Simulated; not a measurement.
# H2O on Al(110), shortbridge start, 2x2 cell: photoemission fingerprints, part 4 of 5

Aim: how the adsorbate changes the work function, the valence spectrum and the core levels in H2O on Al(110), shortbridge start, 2x2 cell.

DFT, PBE, plane-wave PAW, default files, scalar-relativistic.

So far, work function, upper face (eV): step 2 (the clean face) 3.95; step 3 (relaxation) 3.46.

## Step 4: Bands by layer (continued)

Regions along c: top from 12.7 to 19.2 Å, middle from 10.0 to 12.7 Å, bottom from 3.5 to 10.0 Å.

States with weight above 0.08 nearest the zero at X of the zone, within the window kept, -8.0 to 3.9 eV (levels that the program groups as degenerate share a row):

```tsv
E (eV)	weight, total	weight, top	weight, middle	weight, bottom
-3.48	0.94	0.21	0.31	0.41
-2.00	0.91	0.28	0.18	0.45
-0.09	0.96	0.28	0.21	0.47
0.55	0.36	0.10	0.09	0.16
1.00	0.52	0.14	0.13	0.24
2.69	0.74	0.31	0.13	0.30
2.99	0.11	0.04	0.02	0.05
3.24	0.16	0.06	0.03	0.08
3.63	0.28	0.11	0.05	0.12
3.77	0.31	0.14	0.05	0.12
```

States with weight above 0.08 nearest the zero at Γ of the zone, within the window kept, -8.0 to 3.9 eV (levels that the program groups as degenerate share a row):

```tsv
E (eV)	weight, total	weight, top	weight, middle	weight, bottom
-2.40	0.96	0.06	0.53	0.37
-1.02	0.98	0.10	0.48	0.40
-0.85	0.97	0.18	0.32	0.47
-0.78	0.86	0.20	0.25	0.40
-0.77	0.08	0.02	0.02	0.04
0.73	0.97	0.16	0.32	0.50
1.61	0.81	0.35	0.12	0.33
1.71	0.91	0.23	0.28	0.40
2.09	0.12	0.08	0.01	0.03
2.69	0.22	0.06	0.04	0.11
```

States with weight above 0.08 nearest the zero at Y of the zone, within the window kept, -8.0 to 3.9 eV (levels that the program groups as degenerate share a row):

```tsv
E (eV)	weight, total	weight, top	weight, middle	weight, bottom
-2.24	0.99	0.26	0.29	0.45
-1.48	0.91	0.23	0.25	0.43
0.36	0.22	0.08	0.03	0.10
0.55	0.51	0.18	0.08	0.25
1.00	0.17	0.05	0.03	0.08
1.32	0.99	0.26	0.24	0.49
1.68	0.93	0.07	0.51	0.35
1.81	1.00	0.05	0.56	0.39
2.09	0.10	0.03	0.03	0.05
2.99	0.23	0.07	0.06	0.11
```

States with weight above 0.08 nearest the zero at S of the zone, within the window kept, -8.0 to 3.9 eV (levels that the program groups as degenerate share a row):

```tsv
E (eV)	weight, total	weight, top	weight, middle	weight, bottom
-2.47	0.96	0.12	0.34	0.49
-1.36	0.99	0.19	0.32	0.49
-0.78	0.10	0.04	0.03	0.04
-0.77	0.91	0.25	0.26	0.40
0.36	0.77	0.24	0.16	0.36
0.55	0.12	0.03	0.03	0.06
0.68	0.98	0.23	0.30	0.45
0.84	0.89	0.21	0.29	0.39
1.00	0.26	0.04	0.06	0.17
2.09	0.73	0.29	0.12	0.32
```

The largest force component on a free atom is 0.090 eV/Å, so the geometry isn't quite at rest for these settings. The work function differs by 0.04 eV from that of the relaxation's coarser mesh, a measure of the mesh error. At the Fermi level the DOS is 9.89 states/eV a cell, and on the broadened curves Al 3p holds 60 % of the total there.

## Step 5: A slab without images along the normal

Cutting the Coulomb interaction along the normal removes the images by another route.

The input, input.yaml:

```yaml
crystal:
  lattice:
    - [8.08, 0.0, 0.0]
    - [0.0, 5.713422792, 0.0]
    - [0.0, 0.0, 22.713422792]
  atoms:
    - { symbol: H, position: [0.2237512162, -0.0749820478, 0.6612982563] }
    - { symbol: H, position: [1.1473865684, 0.173816146, 0.6706406818] }
    - { symbol: O, position: [0.1170194031, 0.0082342954, 0.6655204886] }
    - { symbol: Al, position: [0.0093140129, -0.0023499738, 0.5812410721] }
    - { symbol: Al, position: [0.5014550992, 3.14707e-05, 0.5793937261] }
    - { symbol: Al, position: [0.0042835065, 0.5006528974, 0.5771888941] }
    - { symbol: Al, position: [0.4970369883, 0.4997116553, 0.578446747] }
    - { symbol: Al, position: [0.2507360934, 0.2498454135, 0.5186197924] }
    - { symbol: Al, position: [0.7530800428, 0.2469631598, 0.5217034718] }
    - { symbol: Al, position: [0.2509210876, 0.7512887004, 0.5188001007] }
    - { symbol: Al, position: [0.7523659003, 0.7512043778, 0.5216302509] }
    - { symbol: Al, position: [0.0, 0.0, 0.45597317] }
    - { symbol: Al, position: [0.5, 0.0, 0.45597317] }
    - { symbol: Al, position: [0.0, 0.5, 0.45597317] }
    - { symbol: Al, position: [0.5, 0.5, 0.45597317] }
    - { symbol: Al, position: [0.25, 0.25, 0.393087197] }
    - { symbol: Al, position: [0.75, 0.25, 0.393087197] }
    - { symbol: Al, position: [0.25, 0.75, 0.393087197] }
    - { symbol: Al, position: [0.75, 0.75, 0.393087197] }
    - { symbol: Al, position: [0.0, 0.0, 0.330201224] }
    - { symbol: Al, position: [0.5, 0.0, 0.330201224] }
    - { symbol: Al, position: [0.0, 0.5, 0.330201224] }
    - { symbol: Al, position: [0.5, 0.5, 0.330201224] }
  periodic: [true, true, false]
kpoints:
  mp_grid: { grid: [6, 8, 1] }
scf:
  occupations: { method: fermi_dirac, width: 0.05 }
  n_extra_bands: 27
hamiltonian:
  xc: pbe
  pseudopotentials: { kind: paw }
output:
  forces: true
  write_potential: true
  volumetric_format: []
  dos:
    projected:
      site_lists:
        adsorbate: [0, 1, 2]
        layer_1: [3, 4, 5, 6]
        layer_2: [7, 8, 9, 10]
        layer_3: [11, 12, 13, 14]
        other_layers: [15, 16, 17, 18, 19, 20, 21, 22]
    de: 0.05
    e_range: [-30, 12]
    method: { smearing: { sigma: 0.15, scheme: gaussian } }
```

Run with:

```bash
$ dft run input.yaml --threads 4 --pin off --max-ram 12288MiB --backend cpu --events-out ev --progress --plain --runs-dir out
```

Numbers of over 12 decimals in the logs are rounded to 6 here.

Output:

```text
Warning: crystal.periodic: the lattice vector that does not repeat stood 0.000° off the slab's normal, 22.713 Å along it as the deck builds it. The run solves the slab on a vector along the normal, 39.265 Å long, with every atom where it was (on the deck's vector they left 14.98 Å outside them, and the widest stretch free of ions among them is 1.82 Å). A fractional position that the run reports is one of the run's ce [...]
crystal.periodic: the lattice vector that does not repeat stood 0.000° off the slab's normal, 22.713 Å along it as the deck builds it. The run solves the slab on a vector along the normal, 39.265 Å long, with every atom where it was (on the deck's vector they left 14.98 Å outside them, and the widest stretch free of ions among them is 1.82 Å). A fractional position that the run reports is one of the run's cell, which [...]
[...]
Crystal: 23 atoms, lattice volume = 1812.652 Å³
Basis set: ecut = 420 eV, 35583 PW (Γ), exchange–correlation on 120×80×540 points (8 copies of the dense FFT grid, shifted against one another)
Bands: 61, of which v1, the nominal top of the filled ones, is band 34 counted from 1 (33 counted from 0)
Symmetry: 1 space group operations
[...]
k-points: 26 of 48 (time reversal used)
[...]
SCF iter   1: F=—  HF=-11344.023723 eV  |F-HF|=—  |Δ(HF+E_count)|=         —  Δρ=1.11e-3  dr2=5.72e-2  ethr=1.77e-3  ⟨swp⟩=11.7  Hψ=11273  notcnv=0  defer=232
[...]
SCF iter   7: F=-11344.021878 eV  HF=-11344.021878 eV  |F-HF|=2.17e-7  |Δ(HF+E_count)|=   9.88e-7  Δρ=1.22e-6  dr2=5.03e-8  ethr=1.47e-10  ⟨swp⟩=58.8  Hψ=25550  notcnv=0
SCF 1 converged in 7 iterations: F = -11344.021878 eV  dr2 = 5.03e-8
[...]
SCF converged after 7 iterations
Free energy (F): -11344.021878 eV
[...]
Internal energy: -11343.938482 eV  (E = F + TS)
E sigma→0 (E₀):  -11343.980180 eV
Entropy (-TS):   -0.083397 eV (-3.626 meV/atom)
Fermi energy:    -3.691694 eV
[...]
--- Forces (eV/Å), atoms counted from 1 ---
  atom   1  H      0.00131155     0.00132308    -0.00018854
  atom   2  H      0.00323149    -0.00179138    -0.00008690
  atom   3  O     -0.00681716    -0.00187631    -0.00642107
  atom   4  Al     0.00701586    -0.00281467    -0.07240995
  atom   5  Al    -0.00226877    -0.00048140    -0.08993836
  atom   6  Al    -0.01527914     0.00173236    -0.07873862
  atom   7  Al     0.00234288    -0.00162684    -0.06235194
  atom   8  Al     0.00350486    -0.00030006    -0.01768156
  atom   9  Al    -0.00371815     0.01025405    -0.03197031
  atom  10  Al     0.00126911    -0.00098909    -0.01596220
  atom  11  Al    -0.00289755    -0.00609602    -0.02596397
  atom  12  Al    -0.04833689     0.00172513    -0.11537748
  atom  13  Al     0.06981308     0.00687075    -0.07273608
  atom  14  Al    -0.02325174     0.00193952    -0.13598032
  atom  15  Al     0.08507802    -0.00675150    -0.10677665
  atom  16  Al     0.02011660     0.00014904    -0.09563801
  atom  17  Al    -0.05038278     0.00520004    -0.04171850
  atom  18  Al     0.01787735     0.00182435    -0.09658890
  atom  19  Al    -0.04742284    -0.01112309    -0.04245830
  atom  20  Al    -0.01105968    -0.00300782     0.27693288
  atom  21  Al     0.00176501     0.00845914     0.27376318
  atom  22  Al     0.01855769     0.00567782     0.33461933
  atom  23  Al    -0.02052311    -0.00828747     0.22369938
  max |Σ_I F_I| component: 7.43e-5 eV/Å
--- Band table (eV; the first three rows and the last of 26) ---
  k-point 0: bands = [... 30 lower, -4.7160, -4.5414, -4.4715, -4.4594, -3.7827, -3.3272, -3.1392, -3.0153, ... 23 higher]
  k-point 1: bands = [... 30 lower, -4.4829, -4.4565, -4.3441, -4.3215, -3.9029, -3.7844, -3.6762, -2.9249, ... 23 higher]
  k-point 2: bands = [... 30 lower, -4.4504, -4.2784, -4.1876, -4.1127, -3.7625, -3.5186, -3.2503, -3.1872, ... 23 higher]
  k-point 25: bands = [... 30 lower, -4.2650, -4.1351, -3.8417, -3.8311, -3.7717, -3.7574, -2.5987, -2.5807, ... 23 higher]
  the weakly bound empty levels are not read free of the cell's end (no_gap_told)
```

It took 72 s on 4 threads of Intel Xeon Platinum 8559C (Emerald Rapids), shared host; peak memory 4.1 GiB.

This step gave:

```
free energy             : -11344.0219 eV
energy at zero smearing : -11343.9802 eV
Fermi energy            : -3.692 eV
```

The DOS has structure finer than the step of the table below, so its rows give means over 1 eV, whole bins alone (the curve runs from -25.5 to 3.73 eV). Peaks (eV: height): total -2.1: 10.5, -0.8: 10.9, 1.6: 12.3, 3.1: 15.8; Al 3p -2.1: 7.75, 0.8: 8.28, 1.7: 8.51, 3.1: 9.05; Al 3s -3.3: 3.13, -0.7: 2.88, 0.0: 3.38, 3.1: 3.04; O 2p -11.2: 4.71, -8.4: 2.87, -6.5: 2.46; H 1s -23.5: 1.57, -11.2: 1.83, -8.4: 0.241, 2.9: 0.404.

DOS against E, zero at the Fermi level; means over each step; values in states/eV/cell:

```tsv
E (eV)	total	Al 3p	Al 3s	O 2p	H 1s	O 2s
-24	0.993	0.0256	0.00643	0.0268	0.219	0.707
-23	1.01	0.0260	0.00652	0.0272	0.222	0.717
-22	0	0	0	0	0	0
-21	0	0	0	0	0	0
-20	0	0	0	0	0	0
-19	0	0	0	0	0	0
-18	0	0	0	0	0	0
-17	0	0	0	0	0	0
-16	0	0	0	0	0	0
-15	0	0	0	0	0	0
-14	0	0	0	0	0	0
-13	0	0	0	0	0	0
-12	0.00238	2.6e-5	4.6e-6	0.00166	6.4e-4	0
-11	2.19	0.0645	0.148	1.40	0.542	2.7e-5
-10	1.92	0.834	1.08	0.00872	4.9e-4	1.3e-4
-9	3.48	1.65	1.28	0.480	0.0333	0.0220
-8	5.24	2.46	1.55	1.04	0.0896	0.0845
-7	4.98	2.74	1.50	0.656	0.00953	0.0434
-6	6.36	3.36	1.99	0.930	0.00437	0.0268
-5	6.45	3.77	2.42	0.196	0.00206	0.00150
-4	5.95	3.68	2.13	0.0579	0.00201	0.00203
-3	8.25	5.66	2.39	0.0526	0.00739	0.00820
-2	8.74	6.57	1.95	0.0425	0.00761	0.00991
-1	8.53	5.92	2.28	0.0268	0.0239	0.0148
0	8.82	5.69	2.61	0.0313	0.0486	0.0206
1	10.9	7.29	2.80	0.0395	0.0781	0.0295
2	11.2	7.34	2.32	0.0500	0.235	0.0635
3	13.0	7.66	2.41	0.0768	0.324	0.0503
```

This run's widths, added to any smearing of the DOS itself: Gaussian 0.6 eV, Lorentzian 0.2 eV plus 0.08 an eV of depth. The intensity by binding energy, zero at the Fermi level; values in % of the maximum within 13 eV:

```tsv
binding energy (eV)	21.2 eV	60 eV	900 eV	1486.7 eV	8047.8 eV
-1	1.34	1.30	5.20	5.14	5.08
0	7.51	5.80	55.1	55.9	57.2
1	12.2	10.0	95.7	95.7	95.6
2	12.6	11.8	92.5	91.0	88.6
3	14.5	13.2	95.1	96.2	98.1
4	17.2	15.8	85.9	88.6	93.3
5	33.6	32.5	90.4	92.1	96.7
6	79.7	80.9	90.5	85.4	82.9
7	71.1	72.3	79.5	73.6	68.7
8	84.8	83.4	81.9	74.2	67.1
9	61.0	59.8	61.3	56.9	53.6
10	31.2	31.4	36.7	36.0	37.0
11	70.4	77.2	26.4	20.0	16.0
12	-	31.5	10.8	7.91	5.78
13	-	9.36	5.24	4.26	3.32
14	-	4.69	3.86	3.21	2.42
15	-	3.04	3.47	2.88	2.03
16	-	2.32	3.56	2.92	1.90
17	-	2.02	4.05	3.28	1.97
18	-	1.99	5.05	4.05	2.27
19	-	2.26	6.95	5.52	2.92
20	-	3.01	10.7	8.45	4.29
21	-	4.88	19.1	15.0	7.43
22	-	10.2	42.1	33.0	16.0
23	-	23.3	98.6	77.3	37.3
24	-	23.1	98.2	76.9	37.1
25	-	9.96	41.8	32.8	15.9
```

The planar mean, electrostatic potential oscillates, so the rows of the table below give means over windows of 1.45 Å about each position, cut where the curve ends. Its maxima inside the range that stand out by 2 % of the span (Å: eV): 8.9: -4.18, 10.3: -4.20, 11.8: -4.28, 14.5: 1.78. Its minima: 8.3: -5.16, 9.6: -5.23, 11.1: -5.00, 12.5: -5.86, 15.1: 0.453.

From the Fermi level. Planar mean, electrostatic potential against z; means over each step:

```tsv
z (Å)	planar mean, electrostatic potential (eV)
0.72	3.97
2.17	3.97
3.62	3.96
5.07	3.82
6.52	0.523
7.97	-4.45
9.42	-4.67
10.87	-4.58
12.32	-4.95
13.77	-1.44
15.22	1.52
16.67	3.34
18.12	3.41
19.57	3.42
21.02	3.42
22.47	3.42
23.92	3.42
25.37	3.42
26.82	3.42
28.27	3.42
29.72	3.42
31.17	3.76
32.62	3.97
34.07	3.97
35.52	3.97
36.97	3.97
38.42	3.97
```

Spectra as before, but with a recipe of its own (widths, and in some runs the light), which changes peak heights and what is resolved: Gaussian 0.6 eV, Lorentzian 0.2 eV plus 0.08 times the binding energy, linear light, analyser at 10°, emission 75° from the normal, Fermi edge at 77 K; some photon energies differ too.

The two runs compared:

```tsv
quantity	this run	base run	difference
DOS at the Fermi level (states/eV/cell)	9.889	9.8889	1.0e-4
```

The work function move by 0.00 eV at most against the base run, so this change doesn't matter for them.

## Step 6: Z+1 stand-in on atom 4

System of this step: Al19SiH2O. The cell holds 23 atoms: 2 H, 1 O, 1 Si and 19 Al. Cell: a = 8.080 Å, b = 5.713 Å, c = 22.713 Å, α = 90.0°, β = 90.0°, γ = 90.0°. It derives from Al. Regions: ad, 3 atoms (2 H and 1 O); L1, 4 atoms (1 Si and 3 Al); L2, 4 atoms (4 Al); L3, 4 atoms (4 Al); rest, 8 atoms (8 Al). Vacuum lies along c.

An atom with a screened core hole acts much like the next element, so total energies with that element on different sites give core-level shifts.

input.yaml: that of step 5 with these lines changed.

```diff
@@ -9,3 +9,3 @@
     - { symbol: O, position: [0.1170194031, 0.0082342954, 0.6655204886] }
-    - { symbol: Al, position: [0.0093140129, -0.0023499738, 0.5812410721] }
+    - { symbol: Si, position: [0.0093140129, -0.0023499738, 0.5812410721] }
     - { symbol: Al, position: [0.5014550992, 3.14707e-05, 0.5793937261] }
@@ -29,3 +29,2 @@
     - { symbol: Al, position: [0.5, 0.5, 0.330201224] }
-  periodic: [true, true, false]
 kpoints:
@@ -34,3 +33,3 @@
   occupations: { method: fermi_dirac, width: 0.05 }
-  n_extra_bands: 27
+  n_extra_bands: 19
 hamiltonian:
@@ -42,12 +41,4 @@
   volumetric_format: []
-  dos:
-    projected:
-      site_lists:
-        adsorbate: [0, 1, 2]
-        layer_1: [3, 4, 5, 6]
-        layer_2: [7, 8, 9, 10]
-        layer_3: [11, 12, 13, 14]
-        other_layers: [15, 16, 17, 18, 19, 20, 21, 22]
-    de: 0.05
-    e_range: [-30, 12]
-    method: { smearing: { sigma: 0.15, scheme: gaussian } }
+efield:
+  axis: 3
+  dipole_correction: true
```

Output:

```text
[...]
Crystal: 23 atoms, lattice volume = 1048.553 Å³
Basis set: ecut = 420 eV, 20651 PW (Γ), exchange–correlation on 120×80×320 points (8 copies of the dense FFT grid, shifted against one another)
Bands: 54, of which v1, the nominal top of the filled ones, is band 35 counted from 1 (34 counted from 0)
Symmetry: 1 space group operations
[...]
k-points: 26 of 48 (time reversal used)
[...]
SCF iter   1: F=—  HF=-11441.486422 eV  |F-HF|=—  |Δ(HF+E_count)|=         —  Δρ=1.64e-3  dr2=6.97e-2  ethr=1.77e-3  p=0.087 e·Å  D=1.50e-2 V/Å  ΔV_dip=-0.34 eV  dr2_dipole=8.60e-5  V_vac-E_F(+/−)=3.62/3.96 eV  ⟨swp⟩=8.9  Hψ=8573  notcnv=0  defer=47
[...]
SCF iter   7: F=-11441.479505 eV  HF=-11441.479505 eV  |F-HF|=8.12e-8  |Δ(HF+E_count)|=   7.97e-7  Δρ=1.72e-6  dr2=5.60e-8  ethr=1.45e-10  p=0.124 e·Å  D=2.13e-2 V/Å  ΔV_dip=-0.48 eV  dr2_dipole=9.97e-10  V_vac-E_F(+/−)=3.46/3.94 eV  ⟨swp⟩=34.0  Hψ=15017  notcnv=0
SCF 1 converged in 7 iterations: F = -11441.479505 eV  dr2 = 5.60e-8
[...]
SCF converged after 7 iterations
Free energy (F): -11441.479505 eV
[...]
Internal energy: -11441.397049 eV  (E = F + TS)
E sigma→0 (E₀):  -11441.438277 eV
Entropy (-TS):   -0.082457 eV (-3.585 meV/atom)
Fermi energy:    0.200751 eV
Dipole field:    D = 0.021299 V/Å  (p = 0.123419 e·Å, saw-weighted, corrected)
Work function:   Φ+ = 3.4573 eV   Φ− = 3.9410 eV
[...]
--- Forces (eV/Å), atoms counted from 1 ---
  atom   1  H     -0.00529465     0.01109487    -0.00748487
  atom   2  H     -0.00788275     0.00238629    -0.02319369
  atom   3  O      0.30388615    -0.01801083     0.53723971
  atom   4  Si    -0.13040098    -0.02960035    -1.16640383
  atom   5  Al     0.00752595    -0.00085591    -0.13577379
  atom   6  Al     0.03927975     0.02488047     0.01864944
  atom   7  Al     0.00448961     0.00115708    -0.03729317
  atom   8  Al    -0.13797209    -0.05277153     0.12817137
  atom   9  Al     0.04659180    -0.02998658    -0.01622588
  atom  10  Al    -0.13756540     0.05844850     0.12857475
  atom  11  Al     0.03981712     0.03485222    -0.01578099
  atom  12  Al    -0.11663485     0.00093872    -0.08036270
  atom  13  Al     0.06116137     0.00711081    -0.03603418
  atom  14  Al     0.00296348    -0.00064978    -0.13512137
  atom  15  Al     0.11482732    -0.00640020    -0.08483797
  atom  16  Al    -0.04926355     0.01776002    -0.08479294
  atom  17  Al     0.00778374    -0.02281260    -0.03280424
  atom  18  Al    -0.05034965    -0.01647864    -0.08673884
  atom  19  Al     0.01078983     0.01605782    -0.03254901
  atom  20  Al    -0.01160409    -0.00178535     0.31668645
  atom  21  Al     0.01088386     0.00757423     0.26467114
  atom  22  Al     0.02681823     0.00277567     0.33634760
  atom  23  Al    -0.02985782    -0.00568057     0.24509553
  max |Σ_I F_I| component: 3.85e-5 eV/Å
--- Band table (eV; the first three rows and the last of 26) ---
  k-point 0: bands = [... 31 lower, -0.7756, -0.7224, -0.6315, 0.0341, 0.2557, 0.6279, 0.8643, 0.8750, ... 15 higher]
  k-point 1: bands = [... 31 lower, -0.6664, -0.5433, -0.4627, -0.0672, -0.0408, 0.1667, 0.8242, 0.9070, ... 15 higher]
  k-point 2: bands = [... 31 lower, -0.5230, -0.4008, -0.3560, 0.0763, 0.3149, 0.4721, 0.6251, 0.6912, ... 15 higher]
  k-point 25: bands = [... 31 lower, -0.3831, -0.1651, 0.0194, 0.0348, 0.1067, 1.0813, 1.2479, 1.3458, ... 15 higher]
```

Wall time 27 s (4 threads); peak memory 2.4 GiB; 1.8 min of CPU time.

This run has no spin polarisation although its electron count is odd.

This step gave:

| Quantity | Value |
| --- | --- |
| free energy | -11441.4795 eV |
| energy at zero smearing | -11441.4383 eV |
| smearing term TS | 0.08246 eV |
| Fermi energy | 0.2008 eV |

## Step 7: Z+1 stand-in on atom 7

System of this step: Al19SiH2O. The cell holds 23 atoms: 2 H, 1 O, 19 Al and 1 Si. Cell: a = 8.080 Å, b = 5.713 Å, c = 22.713 Å, α = 90.0°, β = 90.0°, γ = 90.0°. It derives from Al. Regions: ad, 3 atoms (2 H and 1 O); L1, 4 atoms (3 Al and 1 Si); L2, 4 atoms (4 Al); L3, 4 atoms (4 Al); rest, 8 atoms (8 Al). Vacuum lies along c.

The same swap on atom 7.

input.yaml: that of step 6 with these lines changed.

```diff
@@ -9,6 +9,6 @@
     - { symbol: O, position: [0.1170194031, 0.0082342954, 0.6655204886] }
-    - { symbol: Si, position: [0.0093140129, -0.0023499738, 0.5812410721] }
+    - { symbol: Al, position: [0.0093140129, -0.0023499738, 0.5812410721] }
     - { symbol: Al, position: [0.5014550992, 3.14707e-05, 0.5793937261] }
     - { symbol: Al, position: [0.0042835065, 0.5006528974, 0.5771888941] }
-    - { symbol: Al, position: [0.4970369883, 0.4997116553, 0.578446747] }
+    - { symbol: Si, position: [0.4970369883, 0.4997116553, 0.578446747] }
     - { symbol: Al, position: [0.2507360934, 0.2498454135, 0.5186197924] }
```

Output:

```text
[...]
Crystal: 23 atoms, lattice volume = 1048.553 Å³
Basis set: ecut = 420 eV, 20651 PW (Γ), exchange–correlation on 120×80×320 points (8 copies of the dense FFT grid, shifted against one another)
Bands: 54, of which v1, the nominal top of the filled ones, is band 35 counted from 1 (34 counted from 0)
Symmetry: 1 space group operations
[...]
k-point 1: bands = [... 31 lower, -0.7149, -0.5395, -0.4756, -0.0813, -0.0390, 0.1479, 0.7596, 0.8911, ... 15 higher]
  k-point 2: bands = [... 31 lower, -0.5305, -0.4420, -0.3397, 0.0694, 0.3197, 0.3464, 0.6733, 0.7347, ... 15 higher]
  k-point 25: bands = [... 31 lower, -0.2751, -0.1393, 0.0030, 0.0101, 0.1118, 1.0637, 1.0843, 1.2914, ... 15 higher]
[key lines of the parts left out:]
SCF converged after 7 iterations
Free energy (F): -11442.036166 eV
Fermi energy:    0.179225 eV
Dipole field:    D = 0.022276 V/Å  (p = 0.129084 e·Å, saw-weighted, corrected)
Work function:   Φ+ = 3.4695 eV   Φ− = 3.9754 eV
```

The job ended after 27 s (4 threads; peak memory 2.4 GiB).

Numbers from this step:

```
free energy             : -11442.0362 eV
energy at zero smearing : -11441.9943 eV
smearing term TS        : 0.08364 eV
Fermi energy            : 0.1792 eV
```

(Continued in part 5 of 5.)

[Logs are printed without paths, hosts, clocks, repeated set-up lines and the standing remarks that a program may print on its own settings, such as how far it seeks lower states.]

[Hosts, paths, dates, database ids (printed as entryN), source tags and the programs' standing remarks are cut or masked in the printed files.]

[Maps of the electrostatic potential energy from the program leave out the sawtooth potential of an applied field or a dipole correction, so their vacuum need not be flat; work functions include it.]
